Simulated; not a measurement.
# Ge wire along [110], 8 atoms a period, H-terminated: bands under strain, part 2 of 3

Aim: is the Ge wire along [110], 8 atoms a period, H-terminated a metal or a semiconductor?

DFT PBE, plane waves, PAW; relaxation of a wire's period (the session's first sound run).

So far. Step 2 (The relaxed wire): The cell's length comes to 4.059 Å with spin left out.

### 3. The perfect wire

This step: DFT PBE, plane waves, PAW; bands of a perfect wire.

At the relaxed period the bands are computed along the axis; those that cross an energy going forward count the channels that a perfect wire would open there.

input.yaml

```yaml
crystal:
  lattice:
    - [15.801, 0.0, 0.0]
    - [0.0, 13.42, 0.0]
    - [0.0, 0.0, 4.0592330537]
  atoms:
    - { symbol: H, position: [0.217872386, 0.407012399, 0.0] }
    - { symbol: Ge, position: [0.275915461, 0.500015067, 0.0] }
    - { symbol: Ge, position: [0.544142405, 0.352100218, 0.0] }
    - { symbol: H, position: [0.600891896, 0.257401882, 0.0] }
    - { symbol: Ge, position: [0.636066917, 0.500015067, 0.0] }
    - { symbol: Ge, position: [0.363954148, 0.500015067, 0.5] }
    - { symbol: H, position: [0.399129169, 0.257401882, 0.5] }
    - { symbol: H, position: [0.399129169, 0.742628252, 0.5] }
    - { symbol: Ge, position: [0.45587866, 0.352100218, 0.5] }
    - { symbol: Ge, position: [0.45587866, 0.647929915, 0.5] }
    - { symbol: Ge, position: [0.724105604, 0.500015067, 0.5] }
    - { symbol: H, position: [0.782148679, 0.407012399, 0.5] }
    - { symbol: H, position: [0.782148679, 0.593017734, 0.5] }
    - { symbol: H, position: [0.217872386, 0.593017734, 0.0] }
    - { symbol: Ge, position: [0.544142405, 0.647929915, 0.0] }
    - { symbol: H, position: [0.600891896, 0.742628252, 0.0] }
kpoints:
  mp_grid: { grid: [1, 1, 20] }
  band_path: { path: ["Γ", Z], npoints: 90 }
scf:
  occupations: { method: fermi_dirac, width: 0.05 }
hamiltonian:
  xc: pbe
output:
  dos: { e_range: [-5, 4] }
  write_potential: true
  write_density: true
  volumetric_format: npy
```

Command:

```sh
$ dft run input.yaml --threads 4 --pin off --max-ram 16384MiB --backend cpu --events-out ev --progress --plain --runs-dir out
```

Numbers of over 12 decimals in the logs are rounded to 6 here.

The log of the run:

```text
[...]
Crystal: 16 atoms, lattice volume = 860.758 Å³
Basis set: ecut = 420 eV, 16873 PW (Γ)
Bands: 76, of which v1, the nominal top of the filled ones, is band 60 counted from 1 (59 counted from 0)
Symmetry: 8 space group operations
[...]
k-points: 11 of 20
[...]
SCF iter   1: F=—  HF=-34485.095901 eV  |F-HF|=—  |Δ(HF+E_count)|=         —  Δρ=1.18e-3  dr2=2.46e-2  ethr=1.77e-3  ⟨swp⟩=7.0  Hψ=3473  notcnv=0  defer=11
[...]
SCF iter   8: F=-34485.096584 eV  HF=-34485.096584 eV  |F-HF|=4.13e-8  |Δ(HF+E_count)|=   5.69e-8  Δρ=1.42e-6  dr2=1.52e-8  ethr=8.33e-11  ⟨swp⟩=9.5  Hψ=3589  notcnv=0
SCF 1 converged in 8 iterations: F = -34485.096584 eV  dr2 = 1.52e-8
[...]
NSCF: frozen V_eff on 91 k-points
WARN: The output density's exchange-correlation potential varies sharply where the density is thin. Do not read a vacuum level from v_tot or v_xc, or from such a field of the output density. On a cell that repeats whose density bears no net charge and no dipole along the vacuum's axis use v_es (v_loc + v_h of the components); under efield.dipole_correction with no amplitude use v_es + v_field, which holds any externa [...]
SCF converged after 8 iterations
Free energy (F): -34485.096584 eV
[...]
Internal energy: -34485.096584 eV  (E = F + TS)
E sigma→0 (E₀):  -34485.096584 eV
Fermi energy:    -1.137112 eV
[...]
--- Band table (eV; the first three rows and the last of 11) ---
  k-point 0: bands = [... 56 lower, -3.1707, -2.9316, -2.7806, -2.1119, -0.1127, -0.1111, -0.0768, -0.0336, ... 12 higher]
  k-point 1: bands = [... 56 lower, -3.3089, -2.9454, -2.9425, -2.3168, 0.0686, 0.0845, 0.1032, 0.1972, ... 12 higher]
  k-point 2: bands = [... 56 lower, -3.5325, -3.3011, -2.9856, -2.7419, 0.5012, 0.5422, 0.5785, 0.6802, ... 12 higher]
  k-point 10: bands = [... 56 lower, -3.9115, -3.9115, -3.8693, -3.8693, 0.7582, 0.7582, 1.0028, 1.0028, ... 12 higher]
```

Elapsed: 38 s, on 4 threads of AMD EPYC 7R13 (Zen 3), shared host; peak memory 3.4 GiB; 2.5 min of CPU time.

The column dr2 measures how far the density is from self-consistency, as an energy; F and HF (Harris–Foulkes) agree once it is small.

This step gave:

```
band gap : 1.999 eV
```

Electronic bands along the path, in eV, zero at the Fermi level; v1 is the highest filled band, c1 the lowest empty one:

```
  point     v4     v3     v2     v1    c1    c2    c3    c4
      Γ  -2.03  -1.79  -1.64  -0.97  1.02  1.03  1.06  1.10
halfway  -2.55  -2.49  -2.41  -2.16  1.99  2.25  2.31  2.34
      Z  -2.77  -2.77  -2.73  -2.73  1.90  1.90  2.14  2.14
```

The gap is 2.00 eV, with spin left out.

The path shows a direct gap of 2.00 eV (valence top at Γ, conduction bottom at Γ).

### 4. At a strained period, period over the relaxed period 0.96, k-mesh 1×1×16

This step: DFT PBE, plane waves, PAW; relaxation at a fixed period.

The period is set to 0.96 times the relaxed one and the atoms relax within it: strain changes bond lengths and angles, which shifts the bands against each other. Against the first PBE run of this kind, the mesh along the wire has 16 points against 20.

The cell differs from the one that the last finished run ended in (c 4.059 → 3.897 Å).

input.yaml: that of step 3 with these lines changed.

```diff
@@ -4,3 +4,3 @@
     - [0.0, 13.42, 0.0]
-    - [0.0, 0.0, 4.0592330537]
+    - [0.0, 0.0, 3.8968637315]
   atoms:
@@ -23,3 +23,3 @@
 kpoints:
-  mp_grid: { grid: [1, 1, 20] }
+  mp_grid: { grid: [1, 1, 16] }
   band_path: { path: ["Γ", Z], npoints: 90 }
@@ -29,6 +29,6 @@
   xc: pbe
+relax:
+  max_steps: 40
+  f_tol: 0.02
 output:
-  dos: { e_range: [-5, 4] }
-  write_potential: true
-  write_density: true
-  volumetric_format: npy
+  stress: true
```

The log of the run:

```text
Warning: output.stress: scf.convergence.dr2_threshold = 1e-7 eV (the SCF's general default) is looser than the 1.6e-9 eV advised for a printed stress (1e-10 eV for each atom of the cell: 16). What an SCF threshold leaves in a stress goes as its square root, and in the free energy as the threshold itself, and one threshold admits the most on a small cell: [figures from the program's tests cut] Every solve of this run  [...]
[...]
Crystal: 16 atoms, lattice volume = 826.328 Å³
Basis set: ecut = 420 eV, 16213 PW (Γ), exchange–correlation on 216×180×54 points (8 copies of the dense FFT grid, shifted against one another)
Bands: 76, of which v1, the nominal top of the filled ones, is band 60 counted from 1 (59 counted from 0)
Symmetry: 8 space group operations
[...]
k-points: 9 of 16
[...]
SCF iter   1: F=—  HF=-34484.915512 eV  |F-HF|=—  |Δ(HF+E_count)|=         —  Δρ=1.12e-3  dr2=2.07e-2  ethr=1.77e-3  ⟨swp⟩=7.2  Hψ=2834  notcnv=0  defer=7
[...]
SCF iter   6: F=-34484.915150 eV  HF=-34484.915151 eV  |F-HF|=1.10e-6  |Δ(HF+E_count)|=   2.04e-5  Δρ=1.33e-5  dr2=9.62e-7  ethr=8.33e-9  ⟨swp⟩=4.0  Hψ=1979  notcnv=0
SCF 1 converged in 6 iterations: F = -34484.915150 eV  dr2 = 9.62e-7
[...]
relax step   1: F+E_penalty+E_count = -34484.91514999 eV  Δ(F+E_penalty+E_count) = +0.000e0 eV  max|allowed force component| = 4.405e-1 eV/Å  Δτ_max = 0.0000 Å  (6 SCF iters, dr2 threshold 1.00e-5 eV, accepted)
[...]
SCF iter   5: F=-34484.956686 eV  HF=-34484.956687 eV  |F-HF|=1.18e-6  |Δ(HF+E_count)|=   4.95e-6  Δρ=2.77e-5  dr2=6.47e-6  ethr=1.01e-8  ⟨swp⟩=5.0  Hψ=2364  notcnv=0
SCF 2 converged in 5 iterations: F = -34484.956686 eV  dr2 = 6.47e-6
relax step   2: F+E_penalty+E_count = -34484.95668588 eV  Δ(F+E_penalty+E_count) = -4.154e-2 eV  max|allowed force component| = 1.420e-2 eV/Å  Δτ_max = 0.0685 Å  (5 SCF iters, dr2 threshold 1.21e-5 eV, accepted)
[...]
SCF iter   4: F=-34484.956688 eV  HF=-34484.956688 eV  |F-HF|=6.54e-8  |Δ(HF+E_count)|=   1.78e-7  Δρ=1.65e-6  dr2=8.74e-8  ethr=8.33e-11  ⟨swp⟩=3.0  Hψ=2380  notcnv=0
SCF 3 converged in 4 iterations: F = -34484.956688 eV  dr2 = 8.74e-8
relax step   3: F+E_penalty+E_count = -34484.95668815 eV  Δ(F+E_penalty+E_count) = -2.266e-6 eV  max|allowed force component| = 1.408e-2 eV/Å  Δτ_max = 0.0000 Å  (4 SCF iters, accepted)
[...]
the band table was solved once a step of the walk had ended and its energy, with any forces and stress, was formed, with the checks that follow a solve (3609 applications of the Hamiltonian). They found nothing against the state; the energy, forces and stress were not computed again (output.eigenvalues in the input reference)
[...]
SCF converged after 4 iterations
Free energy (F): -34484.956688 eV
[...]
Internal energy: -34484.956688 eV  (E = F + TS)
E sigma→0 (E₀):  -34484.956688 eV
Fermi energy:    -0.598485 eV
[...]
--- Forces (eV/Å), atoms counted from 1 ---
  atom   1  H      0.01276367     0.00093218     0.00000000
  atom   2  Ge     0.00729135     0.00000000     0.00000000
  atom   3  Ge    -0.00448948     0.01023795     0.00000000
  atom   4  H     -0.01407743     0.00057526     0.00000000
  atom   5  Ge    -0.01291206     0.00000000     0.00000000
  atom   6  Ge     0.01291206    -0.00000000     0.00000000
  atom   7  H      0.01407743     0.00057526     0.00000000
  atom   8  H      0.01407743    -0.00057526     0.00000000
  atom   9  Ge     0.00448948     0.01023795     0.00000000
  atom  10  Ge     0.00448948    -0.01023795     0.00000000
  atom  11  Ge    -0.00729135     0.00000000     0.00000000
  atom  12  H     -0.01276367     0.00093218     0.00000000
  atom  13  H     -0.01276367    -0.00093218     0.00000000
  atom  14  H      0.01276367    -0.00093218     0.00000000
  atom  15  Ge    -0.00448948    -0.01023795     0.00000000
  atom  16  H     -0.01407743    -0.00057526     0.00000000
  max |Σ_I F_I| component: 6.94e-18 eV/Å
--- Stress (GPa, compression-positive) ---
       -0.085443       0.000000       0.000000
        0.000000      -0.015311       0.000000
        0.000000       0.000000       1.319495
  P = ⅓ Tr σ = 0.4062 GPa (4.062 kbar)
--- Band table (eV; the first three rows and the last of 9) ---
  k-point 0: bands = [... 56 lower, -3.1518, -2.4293, -2.2793, -1.6223, 0.4584, 0.4809, 0.5337, 0.5996, ... 12 higher]
  k-point 1: bands = [... 56 lower, -3.2711, -2.6332, -2.5682, -1.9680, 0.7291, 0.7623, 0.8311, 0.9190, ... 12 higher]
  k-point 2: bands = [... 56 lower, -3.5242, -3.1564, -2.9239, -2.6222, 1.1741, 1.2236, 1.2560, 1.3347, ... 12 higher]
  k-point 8: bands = [... 56 lower, -3.9148, -3.9148, -3.7462, -3.7462, 0.7941, 0.7941, 1.0628, 1.0628, ... 12 higher]
--- Relaxed structure (3 steps of the walk, 3 accepted, 0 SCFs on fresh bases) ---
  F+E_penalty+E_count = -34484.95668815 eV   max|allowed force component| = 1.408e-2 eV/Å
  atoms:
    - { symbol: H, position: [0.213757, 0.406907, 0.0] }
    - { symbol: Ge, position: [0.271577, 0.50001506675, 0.0] }
    - { symbol: Ge, position: [0.545855, 0.351708, 0.0] }
    - { symbol: H, position: [0.602705, 0.257181, 0.0] }
    - { symbol: Ge, position: [0.636997, 0.50001506675, 0.0] }
    - { symbol: Ge, position: [0.363024, 0.50001506675, 0.500000] }
    - { symbol: H, position: [0.397316, 0.257181, 0.500000] }
    - { symbol: H, position: [0.397316, 0.742849, 0.500000] }
    - { symbol: Ge, position: [0.454166, 0.351708, 0.500000] }
    - { symbol: Ge, position: [0.454166, 0.648322, 0.500000] }
    - { symbol: Ge, position: [0.728444, 0.50001506675, 0.500000] }
    - { symbol: H, position: [0.786264, 0.406907, 0.500000] }
    - { symbol: H, position: [0.786264, 0.593123, 0.500000] }
    - { symbol: H, position: [0.213757, 0.593123, 0.0] }
    - { symbol: Ge, position: [0.545855, 0.648322, 0.0] }
    - { symbol: H, position: [0.602705, 0.742849, 0.0] }
```

Wall time 43 s (4 threads); peak memory 3.3 GiB.

The steps of the relaxation:

```
step  energy less that of the first step (eV)  largest force component (eV/Å)
   1                                   0.0000                          0.4405
   2                                  -0.0415                          0.0142
   3                                  -0.0415                          0.0141
```

The run keeps the 8 symmetry operations that it works with, so distortions that break them were not tested.

The atoms that moved most (Å):

```
atom      dx      dy     dz  length
Ge11   0.069   0.000  0.000   0.069
 Ge2  -0.069   0.000  0.000   0.069
 H13   0.065   0.001  0.000   0.065
 H14  -0.065   0.001  0.000   0.065
 H12   0.065  -0.001  0.000   0.065
  H1  -0.065  -0.001  0.000   0.065
  H7  -0.029  -0.003  0.000   0.029
  H4   0.029  -0.003  0.000   0.029
```

The relaxed structure:

```xyz
16
Lattice="15.8010 0.0000 0.0000 0.0000 13.4200 0.0000 0.0000 0.0000 3.8969" Properties=species:S:1:pos:R:3
H     3.3776    5.4607    0.0000
Ge    4.2912    6.7102    0.0000
Ge    8.6251    4.7199    0.0000
H     9.5233    3.4514    0.0000
Ge   10.0652    6.7102    0.0000
Ge    5.7361    6.7102    1.9484
H     6.2780    3.4514    1.9484
H     6.2780    9.9690    1.9484
Ge    7.1763    4.7199    1.9484
Ge    7.1763    8.7005    1.9484
Ge   11.5101    6.7102    1.9484
H    12.4238    5.4607    1.9484
H    12.4238    7.9597    1.9484
H     3.3776    7.9597    0.0000
Ge    8.6251    8.7005    0.0000
H     9.5233    9.9690    0.0000
```

Numbers from this step:

```yaml
band_gap: 2.081 eV
```

The electronic bands at the labelled points (eV, zero at the Fermi level; v1 is the highest filled band, c1 the lowest empty one):

```
  point     v4     v3     v2     v1    c1    c2    c3    c4
      Γ  -2.55  -1.83  -1.68  -1.02  1.06  1.08  1.13  1.20
halfway  -3.03  -2.93  -2.89  -2.68  1.53  1.80  1.87  1.90
      Z  -3.32  -3.32  -3.15  -3.15  1.39  1.39  1.66  1.66
```

The gap is 2.08 eV, against 2.00 eV under PBE at the relaxed period.

### 5. At a strained period, period over the relaxed period 0.98, k-mesh 1×1×16

The period is set to 0.98 times the relaxed one and the atoms relax within it: strain changes bond lengths and angles, which shifts the bands against each other. Against the first PBE run of this kind, the mesh along the wire has 16 points against 20.

The cell differs from the one that the last finished run ended in (c 3.897 → 3.978 Å).

input.yaml: that of step 4 with these lines changed.

```diff
@@ -4,3 +4,3 @@
     - [0.0, 13.42, 0.0]
-    - [0.0, 0.0, 3.8968637315]
+    - [0.0, 0.0, 3.9780483926]
   atoms:
```

The log of the run:

```text
[...]
Crystal: 16 atoms, lattice volume = 843.543 Å³
Basis set: ecut = 420 eV, 16521 PW (Γ), exchange–correlation on 216×180×54 points (8 copies of the dense FFT grid, shifted against one another)
Bands: 76, of which v1, the nominal top of the filled ones, is band 60 counted from 1 (59 counted from 0)
Symmetry: 8 space group operations
[...]
- { symbol: Ge, position: [0.454971, 0.351892, 0.500000] }
    - { symbol: Ge, position: [0.454971, 0.648138, 0.500000] }
    - { symbol: Ge, position: [0.726419, 0.50001506675, 0.500000] }
    - { symbol: H, position: [0.784363, 0.406970, 0.500000] }
    - { symbol: H, position: [0.784363, 0.593061, 0.500000] }
    - { symbol: H, position: [0.215658, 0.593061, 0.0] }
    - { symbol: Ge, position: [0.545050, 0.648138, 0.0] }
    - { symbol: H, position: [0.601843, 0.742756, 0.0] }
[key lines of the parts left out:]
SCF converged after 4 iterations
Free energy (F): -34485.062895 eV
Fermi energy:    -0.869952 eV
P = ⅓ Tr σ = 0.1818 GPa (1.818 kbar)
```

Elapsed: 44 s, on 4 threads; peak memory 3.4 GiB; 2.9 min of CPU time.

Relaxation path:

```
step  energy less that of the first step (eV)  largest force component (eV/Å)
   1                                   0.0000                          0.2013
   2                                  -0.0092                          0.0191
   3                                  -0.0092                          0.0189
```

Forces are held to the 8 operations that the run works with; a distortion that breaks them can't arise in this run.

The atoms that moved most (Å):

```
atom      dx      dy     dz  length
Ge11   0.037   0.000  0.000   0.037
 Ge2  -0.037   0.000  0.000   0.037
 H13   0.035   0.001  0.000   0.035
 H14  -0.035   0.001  0.000   0.035
 H12   0.035  -0.001  0.000   0.035
  H1  -0.035  -0.001  0.000   0.035
  H7  -0.015  -0.002  0.000   0.015
  H4   0.015  -0.002  0.000   0.015
```

The relaxed structure:

```xyz
16
Lattice="15.8010 0.0000 0.0000 0.0000 13.4200 0.0000 0.0000 0.0000 3.9780" Properties=species:S:1:pos:R:3
H     3.4076    5.4615    0.0000
Ge    4.3232    6.7102    0.0000
Ge    8.6123    4.7224    0.0000
H     9.5097    3.4526    0.0000
Ge   10.0585    6.7102    0.0000
Ge    5.7428    6.7102    1.9890
H     6.2916    3.4526    1.9890
H     6.2916    9.9678    1.9890
Ge    7.1890    4.7224    1.9890
Ge    7.1890    8.6980    1.9890
Ge   11.4781    6.7102    1.9890
H    12.3937    5.4615    1.9890
H    12.3937    7.9589    1.9890
H     3.4076    7.9589    0.0000
Ge    8.6123    8.6980    0.0000
H     9.5097    9.9678    0.0000
```

The gap is 2.05 eV, against 2.00 eV under PBE at the relaxed period.

### 6. Strain along the wire, period over the relaxed period 1.02, k-mesh 1×1×15

The period is set to 1.02 times the relaxed one and the atoms relax within it: strain changes bond lengths and angles, which shifts the bands against each other. Against the first PBE run of this kind, the mesh along the wire has 15 points against 20.

The cell differs from the one that the last finished run ended in (c 3.978 → 4.140 Å).

input.yaml: that of step 5 with these lines changed.

```diff
@@ -4,3 +4,3 @@
     - [0.0, 13.42, 0.0]
-    - [0.0, 0.0, 3.9780483926]
+    - [0.0, 0.0, 4.1404177148]
   atoms:
@@ -23,3 +23,3 @@
 kpoints:
-  mp_grid: { grid: [1, 1, 16] }
+  mp_grid: { grid: [1, 1, 15] }
   band_path: { path: ["Γ", Z], npoints: 90 }
```

The log of the run:

```text
[...]
Crystal: 16 atoms, lattice volume = 877.973 Å³
Basis set: ecut = 420 eV, 17149 PW (Γ), exchange–correlation on 216×180×60 points (8 copies of the dense FFT grid, shifted against one another)
Bands: 76, of which v1, the nominal top of the filled ones, is band 60 counted from 1 (59 counted from 0)
Symmetry: 8 space group operations
[...]
- { symbol: H, position: [0.399787, 0.742296, 0.5] }
    - { symbol: Ge, position: [0.456643, 0.352403, 0.5] }
    - { symbol: Ge, position: [0.456643, 0.647627, 0.5] }
    - { symbol: Ge, position: [0.722337, 0.500015, 0.5] }
    - { symbol: H, position: [0.780617, 0.407149, 0.5] }
    - { symbol: H, position: [0.780617, 0.592881, 0.5] }
    - { symbol: H, position: [0.219404, 0.592881, 0.0] }
    - { symbol: Ge, position: [0.543378, 0.647627, 0.0] }
    - { symbol: H, position: [0.600234, 0.742296, 0.0] }
[key lines of the parts left out:]
SCF converged after 6 iterations
Free energy (F): -34485.064659 eV
Fermi energy:    -1.382028 eV
P = ⅓ Tr σ = -0.1871 GPa (-1.871 kbar)
```

Wall time 43 s (4 threads); peak memory 3.5 GiB.

Step by step:

```
step  energy less that of the first step (eV)  largest force component (eV/Å)
   1                                   0.0000                          0.1768
   2                                  -0.0066                          0.0514
   3                                  -0.0078                          0.0056
```

Forces are held to the 8 operations that the run works with; a distortion that breaks them can't arise in this run.

The atoms that moved most (Å):

```
atom      dx      dy     dz  length
Ge11  -0.028   0.000  0.000   0.028
 Ge2   0.028   0.000  0.000   0.028
 H12  -0.024   0.002  0.000   0.024
  H1   0.024   0.002  0.000   0.024
 H13  -0.024  -0.002  0.000   0.024
 H14   0.024  -0.002  0.000   0.024
 Ge9   0.012   0.004  0.000   0.013
 Ge3  -0.012   0.004  0.000   0.013
```

Final coordinates:

```cif
data_structure
_symmetry_space_group_name_H-M 'P 1'
_symmetry_Int_Tables_number 1
_cell_length_a 15.8010
_cell_length_b 13.4200
_cell_length_c 4.1404
_cell_angle_alpha 90.000
_cell_angle_beta 90.000
_cell_angle_gamma 90.000
_cell_volume 877.97
loop_
_atom_site_label
_atom_site_type_symbol
_atom_site_fract_x
_atom_site_fract_y
_atom_site_fract_z
_atom_site_occupancy
H1 H 0.21940 0.40715 0.00000 1
Ge2 Ge 0.27768 0.50002 0.00000 1
Ge3 Ge 0.54338 0.35240 0.00000 1
H4 H 0.60023 0.25773 0.00000 1
Ge5 Ge 0.63585 0.50002 0.00000 1
Ge6 Ge 0.36417 0.50002 0.50000 1
H7 H 0.39979 0.25773 0.50000 1
H8 H 0.39979 0.74230 0.50000 1
Ge9 Ge 0.45664 0.35240 0.50000 1
Ge10 Ge 0.45664 0.64763 0.50000 1
Ge11 Ge 0.72234 0.50002 0.50000 1
H12 H 0.78062 0.40715 0.50000 1
H13 H 0.78062 0.59288 0.50000 1
H14 H 0.21940 0.59288 0.00000 1
Ge15 Ge 0.54338 0.64763 0.00000 1
H16 H 0.60023 0.74230 0.00000 1
```

The gap is 1.90 eV, against 2.00 eV under PBE at the relaxed period.

(Continued in part 3 of 3.)

[Logs are printed without paths, hosts, clocks, repeated set-up lines and the standing remarks that a program may print on its own settings, such as how far it seeks lower states.]

[Hosts, paths, dates, database ids (printed as entryN), source tags and the programs' standing remarks are cut or masked in the printed files.]
